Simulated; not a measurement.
## Twisted h-SiC/h-AlN monolayer on bilayer, 46.83° (114 atoms): a reference run and its variants

The cell holds 114 atoms: 38 Si, 38 C, 19 Al and 19 N. Its edges and angles: a = 13.578 Å, b = 13.578 Å, c = 18.580 Å, α = 90.0°, β = 90.0°, γ = 120.0°. It derives from SiC and AlN. h-SiC (a = 3.1 Å) under h-AlN (a = 3.13 Å), monolayer on bilayer, commensurate cell of 19 unit cells a layer, twist 46.83 deg, both strained to the mean lattice constant; facing planes 3.19, 3.39 Å apart; 12 Å of vacuum; layers as built, displaced by a Gaussian of 0.01 Å. Regions: layer 1, 38 atoms (19 Si and 19 C); layer 2, 38 atoms (19 Si and 19 C); layer 3, 38 atoms (19 Al and 19 N). Vacuum lies along c.

Geometry: as built.

Reference run: Kohn-Sham DFT, PBE+D3(BJ), PAW (set soft_2), plane waves, cutoff 420 eV, Γ point, gaussian smearing of 0.025 eV.

```
r.m.s. force component                           : 0.3231 eV/Å
gap (highest filled to lowest empty level) : 2.353 eV
SCF cycles                                       : 9
time                                             : 26 s on 8 threads of Arm Neoverse V2, shared host
```

Q: Estimate how much each variant changes the results, and its time and memory.
- functional r2SCAN+D3(BJ) (500 eV)
- support functions medium
- rPW86 exchange with PBE correlation+rVV10
- isolated slab (cell lengthened by the program)
- cutoff 200 eV
- cutoff 350 eV
- own harder PAW set (900 eV)
- functional revPBE+D3(BJ)

Differences are against the plane-wave reference (Kohn-Sham DFT, PBE+D3(BJ), PAW (set soft_2), plane waves), whose r.m.s. force component is 0.323 eV/Å. Energies are set beside the reference only for runs with its functional, potentials and electron count. Times are for 8 threads of Arm Neoverse V2, shared host. The reference's time includes ELF and grids, which some other runs skip.

```
                                           run  Δ force, r.m.s. (meV/Å)  share of r.m.s. force (%)  Δ energy (meV/atom)  Δ gap (eV)  cycles     time  host memory (GiB)
                                     reference                        -                          -                    -           -       9     26 s                3.3
             functional r2SCAN+D3(BJ) (500 eV)                     35.8                       11.1                    -       0.301       9     60 s                7.9
                      support functions medium                    0.229                     0.0709                -2.18      1.0e-4      15  2.7 min                5.8
     rPW86 exchange with PBE correlation+rVV10                     63.0                       19.5                    -      0.0085       9     39 s                4.5
isolated slab (cell lengthened by the program)                     7.51                       2.32                0.787     -0.0275       9     59 s                6.2
                                 cutoff 200 eV                     33.4                       10.3                 1178     -0.0857      11     12 s                1.3
                                 cutoff 350 eV                     1.81                      0.560                 20.2     -2.0e-4       9     21 s                2.7
                   own harder PAW set (900 eV)                    0.772                      0.239                    -      -0.003      12  1.9 min                 10
                      functional revPBE+D3(BJ)                     30.7                       9.49                    -      0.0148       9     25 s                3.3
```

Among the changes of functional, dispersion, potentials or spin set against this reference, rPW86 exchange with PBE correlation+rVV10 moves the forces most, by 63 meV/Å r.m.s. (19 %). Among numerical settings the force difference runs from 0.23 meV/Å (support functions medium) to 33 meV/Å (cutoff 200 eV). At 114 atoms the run with support functions medium takes roughly 6.2 times the time of plane waves (whose run also made extra analyses, so the like-for-like ratio is larger), in 15 SCF cycles against 9. Differences between support functions and plane waves include what basis error the plane-wave run still has. The slab bears a dipole and has periodic images along its normal, so a spurious field crosses the vacuum.

[Logs are printed without paths, hosts, clocks, repeated set-up lines and the standing remarks that a program may print on its own settings, such as how far it seeks lower states.]

[Hosts, paths, dates, database ids (printed as entryN), source tags and the programs' standing remarks are cut or masked in the printed files.]
